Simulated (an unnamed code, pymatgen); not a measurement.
## Indexing a powder pattern

Radiation: neutrons of λ = 1.594 Å. One phase. Its formula is La2Mg3Ni.

The pattern is calculated, not measured: kinematic powder neutron diffraction, constant wavelength, bound coherent scattering lengths of natural elements, Lorentz factor 1/(sin² θ cos θ), nuclear scattering alone (pymatgen; isotropic B of 1.11 Å² (La), 1.31 Å² (Ni) and 1.74 Å² (Mg)). Listed are lines of intensity 1 or more between 10° and 50°.

```tsv
2θ (°)	d (Å)	I
10.632	8.6027	29.1
18.255	5.0241	2.5
21.171	4.3384	8.6
24.934	3.6919	5.1
28.236	3.2675	4.4
31.078	2.9750	1.7
32.274	2.8676	1.1
32.934	2.8116	100.0
33.057	2.8015	50.9
36.996	2.5121	44.5
37.328	2.4905	63.2
38.020	2.4468	10.5
38.601	2.4114	4.4
41.210	2.2647	13.4
43.503	2.1507	2.0
45.132	2.0769	2.9
45.415	2.0646	17.0
47.545	1.9771	14.3
```

**Task.** Index the lines, give the cell and say what the absences tell of the space group.

A cell with orthorhombic axes accounts for every line: 1/d² = h²/a² + k²/b² + l²/c². Least squares over the listed lines gives 1/a² = 0.073366, 1/b² = 0.039617 and 1/c² = 0.013512 Å⁻².

```
2θ (°)  1/d² obs  hkl  1/d² calc
10.632   0.01351  001    0.01351
18.255   0.03962  010    0.03962
21.171   0.05313  011    0.05313
24.934   0.07337  100    0.07337
28.236   0.09366  012    0.09367
31.078   0.11298  110    0.11298
32.274   0.12161  003    0.12161
32.934   0.12650  111    0.12650
33.057   0.12742  102    0.12742
36.996   0.15847  020    0.15847
37.328   0.16122  013    0.16123
38.020   0.16703  112    0.16703
38.601   0.17198  021    0.17198
41.210   0.19498  103    0.19498
43.503   0.21620  004    0.21620
45.132   0.23183  120    0.23183
45.415   0.23459  113    0.23459
47.545   0.25581  014    0.25581
```

Cell: a = 3.6919 Å, b = 5.0241 Å, c = 8.6027 Å; volume 159.6 Å³. The axes may be named in another order, which changes the symbols below.

In the true structure no condition holds for general hkl: the lattice is primitive. The space group sets no further condition on zones or rows. Absences alone leave P222, P2mm, Pm2m, Pmm2 and Pmmm; intensities must choose among them.

In the model, 1 formula unit of La2Mg3Ni fills the cell, 26.6 Å³ a site, density 4.26 g/cm³.

Structure used (La2Mg3Ni, Pmm2 (no. 25)):

| site | atom | x | y | z |
| --- | --- | --- | --- | --- |
| 1a | La | 0 | 0 | 0.4733 |
| 1b | La | 0 | 1/2 | 0.0576 |
| 1d | Ni | 1/2 | 1/2 | 0.3154 |
| 1d | Mg | 1/2 | 1/2 | 0.6469 |
| 1c | Mg | 1/2 | 0 | 0.1725 |
| 1c | Mg | 1/2 | 0 | 0.8293 |

The structure is made up (other elements in a known structure type) and was relaxed with DFT (PBE) in that symmetry; it need not be stable.

Run times and hardware (La2Mg3Ni), all on 4 threads of Arm Neoverse V2, shared host:

| program | run | level | atoms | k-mesh | cutoff | wall time |
| --- | --- | --- | --- | --- | --- | --- |
| pymatgen | neutron powder pattern | – | – | – | – | 1.2 s |
| unnamed code | cell relaxation | PBE, spin-polarised | 6 | 6×6×4 | 420 eV | 3.7 min |

[Logs are printed without paths, hosts, clocks, repeated set-up lines and the standing remarks that a program may print on its own settings, such as how far it seeks lower states.]

[A formula made up here can match a known compound.]
